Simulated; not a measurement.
# λ, α²F and ρ(T) of Tc (P6_3/mmc), part 2 of 4

How good a conductor is Tc (P6_3/mmc) when only phonons scatter, and how much computing does the answer need?

DFT PBE, scalar-relativistic, plane waves, PAW.

So far. Step 3 (Tight relaxation): The largest force is now zero by symmetry and the largest stress component 0.0011 GPa, small enough for phonons. Step 4 (Resistivity: q 3×3×2, k 9×9×6, scattering 18×18×8): The run stops because a mode is imaginary on the scattering mesh, where no scattering rate is defined; denser k meshes, other smearings and, between solved wavevectors, finer q meshes show whether the instability is real. The relaxed cell has a = 2.751, c = 4.403 Å (conventional setting).

## 5. Coupling and resistivity: q 3×3×2, k 12×12×6, scattering 18×18×12

The next rung changes the k mesh of the density and its response; the scattering mesh, which samples the Fermi surface.

input.yaml reads:

```yaml
crystal:
  lattice:
    - [2.7511681375, 0.0, 0.0]
    - [-1.3755840688, 2.3825814971, 0.0]
    - [0.0, 0.0, 4.4032662231]
  atoms:
    - { symbol: Tc, position: [0.3333333333, 0.6666666667, 0.25] }
    - { symbol: Tc, position: [0.6666666667, 0.3333333333, 0.75] }
kpoints:
  mp_grid: { grid: [12, 12, 6] }
hamiltonian:
  xc: pbe
scf:
  occupations: { method: methfessel_paxton, width: 0.2 }
output:
  eigenvalues: true
phonons:
  method: dfpt
  qmesh: [3, 3, 2]
  temperatures: { t_max: 1000, t_step: 50 }
  qpath:
    path:
      - [[0.0, 0.0, 0.0], [0.5, 0.0, 0.0], [0.33333333, 0.33333333, 0.0], [0.0, 0.0, 0.0], [0.0, 0.0, 0.5], [0.5, 0.0, 0.5], [0.33333333, 0.33333333, 0.5], [0.0, 0.0, 0.5]]
      - [[0.5, 0.0, 0.5], [0.5, 0.0, 0.0]]
    npoints: 6
  electrical_resistivity:
    mesh: [18, 18, 12]
    temperatures: [20.0, 50.0, 80.0, 100.0, 150.0, 200.0, 273.0, 300.0, 400.0, 500.0, 600.0, 800.0]
  superconductivity: { mesh: [18, 18, 12] }
  masses: [{ species: Tc, mass: 97.907 }]
```

On the command line:

```bash
dft run input.yaml --threads 16 --pin off --max-ram 92160MiB --backend cuda --events-out ev --progress --plain --runs-dir out --max-vram 78GiB
```

Numbers of over 12 decimals in the logs are rounded to 6 here.

Output:

```text
[...]
Crystal: 2 atoms, lattice volume = 28.863 Å³
Basis set: ecut = 500 eV, 713 PW (Γ), exchange–correlation on 48×48×72 points (8 copies of the dense FFT grid, shifted against one another)
Bands: 19, of which v1, the nominal top of the filled ones, is band 15 counted from 1 (14 counted from 0)
Symmetry: 24 space group operations
k-points: 76 of 864
[...]
SCF iter   1: F=—  HF=-10796.376474 eV  |F-HF|=—  |Δ(HF+E_count)|=         —  Δρ=5.46e-2  dr2=8.41e-1  ethr=3.10e-3  ⟨swp⟩=4.7  Hψ=6208  notcnv=0
[...]
SCF iter   2: F=—  HF=-10796.159263 eV  |F-HF|=—  |Δ(HF+E_count)|=   2.17e-1  S|Δr|=    0.00e0  Δρ=2.85e-2  dr2=2.25e-1  ethr=2.80e-3  ⟨swp⟩=2.0  Hψ=2323  notcnv=0
[...]
SCF iter   8: F=-10796.084657 eV  HF=-10796.084657 eV  |F-HF|=1.82e-12  |Δ(HF+E_count)|=  6.00e-11  S|Δr|=    0.00e0  Δρ=3.19e-8  dr2=2.04e-13  ethr=1.00e-12  ⟨swp⟩=5.0  Hψ=6202  notcnv=0
the search or the solves at the SCF's close seem to have found levels that the self-consistency loop had missed (the run counts 1). By its estimate they hold under 1e-12 electrons; where the run keeps them, the occupations were computed again with them
SCF 1 converged in 8 iterations: F = -10796.084657 eV  dr2 = 2.04e-13
[...]
NSCF: frozen V_eff on 76 k-points, pencils in batches of 32, up to order 76
[...]
NSCF: frozen V_eff on 76 k-points
[...]
DFPT response loops at q = (0, 0, 0) (fractional): preconditioner auto → Kerker (q_TF=auto, 2.746 Å⁻¹) (partly filled bands, converged f_vac=0.000); β = 1.00, the filter's whole step (`scf.mixing.beta` (0.50) is not read by the response loops under this deck's `scf.mixing.preconditioner`; to damp them name `kerker` or `kerker_dos`, under which they read `scf.mixing.beta`, and type it under 1.00, their step now; both keys bind the ground state too); Anderson in place of MSR1; while a model of the screening serves, it and β = 1 on shorter waves in the place of filter and β
[...]
SCF iter   1: F=—  HF=-10796.376474 eV  |F-HF|=—  |Δ(HF+E_count)|=         —  Δρ=5.46e-2  dr2=8.41e-1  ethr=3.10e-3  ⟨swp⟩=4.7  Hψ=6208  notcnv=0
[...]
SCF iter   3: F=—  HF=-10796.084624 eV  |F-HF|=—  |Δ(HF+E_count)|=   7.46e-2  S|Δr|=    0.00e0  Δρ=2.46e-3  dr2=1.05e-3  ethr=7.49e-4  ⟨swp⟩=3.0  Hψ=2881  notcnv=0
[...]
SCF 2 converged in 8 iterations: F = -10796.084657 eV  dr2 = 1.77e-13
[...]
SCF converged after 8 iterations
[...]
mean free path at 50 K (of a tensor a third of its trace): 114 nm by what each carries, 84.2 by the Fermi surface alone
  Hall coefficient in a weak field at 50 K (a third of the trace): 1.796e-10 m³/C (as a tensor it moves by 1.3 % between the two finest meshes); by each state's relaxation time: 1.817e-10 m³/C; by a constant relaxation time: 1.245e-10 m³/C
[...]
the resistivity times a path that all electrons share, by the Fermi surface of the deck's mesh alone (a third of the trace): 5.166e-16 Ω·m²
  not converged in the mesh (λ; λ_tr; the resistivity at 20 K by 28.25 %; the resistivity at 50 K by 14.15 %; the resistivity at 80 K by 14.11 %; the resistivity at 100 K by 14.17 %; the resistivity at 150 K by 13.93 %; the resistivity at 200 K by 13.71 %; the resistivity at 273 K by 13.17 %; the resistivity at 300 K by 12.94 %; the resistivity at 400 K by 12.02 %; the resistivity at 500 K by 11.16 %; the resistivity [...]
  vibrations of 18 cells: unjudged by the run; compare a larger repeat
  the changes of the potential over all sites missed a rigid shift's by 0.00 % (the site terms' by 0.00 %)
--- Superconductivity: potentials and phonons of a 3×3×2 supercell ---
           mesh         λ    ħω_log (meV)  μ* declared at (meV)
       18×18×12    0.9275          16.844               18.614
          9×9×6    1.0032          16.739               18.622
  λ by the species' shares of the modes' patterns: Tc 0.9275
  with the Fermi level up to 29.2 meV (the hardest mode) off, states and modes as they are: density of states 0.9241 to 1.1236 /eV of one spin and cell, λ 0.9258 to 1.0108
  transition temperature on the deck's mesh (K), isotropic and anisotropic, restricted to the Fermi surface (FSR) and over the full bandwidth (FBW), and the last with the density of states resolved in a narrower window:
        μ*   McMillan   Allen–Dynes      iso. FSR      iso. FBW    aniso. FSR    aniso. FBW  narrow window
      0.08     13.356        14.142        13.777        13.874        14.280        14.322         14.328
      0.10     12.057        12.704        12.202        12.279        12.743        12.771         12.778
      0.12     10.790        11.321        10.705        10.766        11.285        11.302         11.309
      0.13     10.170        10.650         9.988        10.043        10.586        10.600         10.606
      0.14      9.561         9.994         9.292         9.342         9.909         9.921          9.926
      0.16      8.377         8.728         7.970         8.011         8.622         8.630          8.633
      0.20      6.173         6.397         5.621         5.655         6.331         6.341          6.338
  isotope coefficients −∂ln Tc/∂ln M under μ* = 0.13, the force constants as they are, of the isotropic transitions restricted to the Fermi surface and over the full bandwidth: Tc 0.440 and 0.444
  gaps at the Fermi level over the full bandwidth under μ* = 0.1, 3.193 K: 1.097 to 2.750 meV
[...]
not converged in the mesh (λ, the transition temperature): between neighbouring meshes, the two finest first, λ moves by 8.17 % and the anisotropic transition temperature over the full bandwidth at μ* = 0.13 by 14.36 %; converged means that the two finest part by at most 2.00 % and 5.00 %
  vibrations of 18 cells: unjudged by the run; compare a larger repeat
[...]
```

Wall time 57 s (1 × NVIDIA GB200 with 16 threads of Arm Neoverse V2, shared host); peak memory 3.5 GiB; 11 min of CPU time.

The column dr2 measures how far the density is from self-consistency, as an energy; F and HF (Harris–Foulkes) agree once it is small.

This step gave:

| Quantity | Value |
| --- | --- |
| zero point energy | 0.05947 eV/cell |
| share of imaginary modes in the plain interpolation between solved wavevectors | 0 |
| highest frequency, solved or plainly interpolated | 235.4 cm⁻¹ |
| Debye temperature (second moment) | 307 K |
| resistivity at 300 K | 15.57 μΩ cm, mean of the axes |
| coupling constant λ | 0.9275 |
| density of states at the Fermi level | 0.9264 states/eV a spin and cell |
| log mean phonon energy ħω_log | 16.84 meV |
| transport coupling constant λ_tr | 0.8315, 0.8315, 0.9594 (xx, yy, zz) |
| Drude plasma energy | 7.427, 7.427, 9.217 eV (xx, yy, zz) |
| resistivity times mean free path | 5.834, 5.834, 3.832 × 10⁻¹⁶ Ω m² (xx, yy, zz) |
| second-moment phonon energy ħω₂ | 18.61 meV |
| coupling λ by branch | 0.216, 0.17, 0.162, 0.175, 0.0962, 0.109 (branches by rank of frequency) |

The Eliashberg function α²F has structure finer than the step of the table below, so its rows give means over 0.5 meV, whole bins alone (the curve runs from 0.114 to 29.1 meV). Peaks (meV: height): α²F 17.22: 0.850, 19.50: 0.846, 27.25: 0.816; α²F tr 17.22: 0.821, 19.50: 0.839, 27.25: 0.797.

The Eliashberg function α²F by phonon energy; means over each step:

```
phonon energy (meV)      α²F   α²F tr
                1.5   3.1e-5        0
                2.0   1.5e-4   8.3e-6
                2.5   3.6e-4   9.8e-5
                3.0   7.8e-4   2.1e-4
                3.5  0.00128   3.8e-4
                4.0  0.00189   6.1e-4
                4.5  0.00251   8.6e-4
                5.0  0.00331  0.00123
                5.5  0.00530  0.00253
                6.0   0.0115  0.00702
                6.5   0.0226   0.0150
                7.0   0.0375   0.0256
                7.5   0.0535   0.0370
                8.0   0.0633   0.0442
                8.5   0.0748   0.0530
                9.0   0.0937   0.0685
                9.5    0.116   0.0882
               10.0    0.135    0.106
               10.5    0.156    0.126
               11.0    0.177    0.148
               11.5    0.197    0.170
               12.0    0.227    0.202
               12.5    0.267    0.240
               13.0    0.294    0.266
               13.5    0.321    0.292
               14.0    0.365    0.335
               14.5    0.447    0.415
               15.0    0.480    0.447
               15.5    0.481    0.459
               16.0    0.481    0.467
               16.5    0.494    0.488
               17.0    0.699    0.691
               17.5    0.747    0.726
               18.0    0.684    0.659
               18.5    0.685    0.661
               19.0    0.744    0.720
               19.5    0.775    0.768
               20.0    0.560    0.570
               20.5    0.491    0.499
               21.0    0.446    0.446
               21.5    0.403    0.395
               22.0    0.369    0.358
               22.5    0.345    0.335
               23.0    0.320    0.315
               23.5    0.259    0.254
               24.0    0.233    0.230
               24.5    0.292    0.286
               25.0    0.276    0.279
               25.5    0.264    0.278
               26.0    0.306    0.324
               26.5    0.419    0.434
               27.0    0.704    0.697
               27.5    0.715    0.710
               28.0    0.425    0.428
               28.5    0.293    0.279
```

The self-energy step met imaginary modes, so this run fell back to plain Fourier phonons and is not comparable with runs that kept it. By its own test the run is not converged in the mesh. λ = 0.927 and 15.6 μΩ cm at 300 K. The run's own test puts 13 % between its two finest meshes on the component of the resistivity at 300 K that moves most, so it is not converged. By the run's own test λ moves by 8 % between its two finest scattering meshes.

(Part 2 of 4 ends here.)

[Logs are printed without paths, hosts, clocks, repeated set-up lines and the standing remarks that a program may print on its own settings, such as how far it seeks lower states.]

[Hosts, paths, dates, database ids (printed as entryN), source tags and the programs' standing remarks are cut or masked in the printed files.]
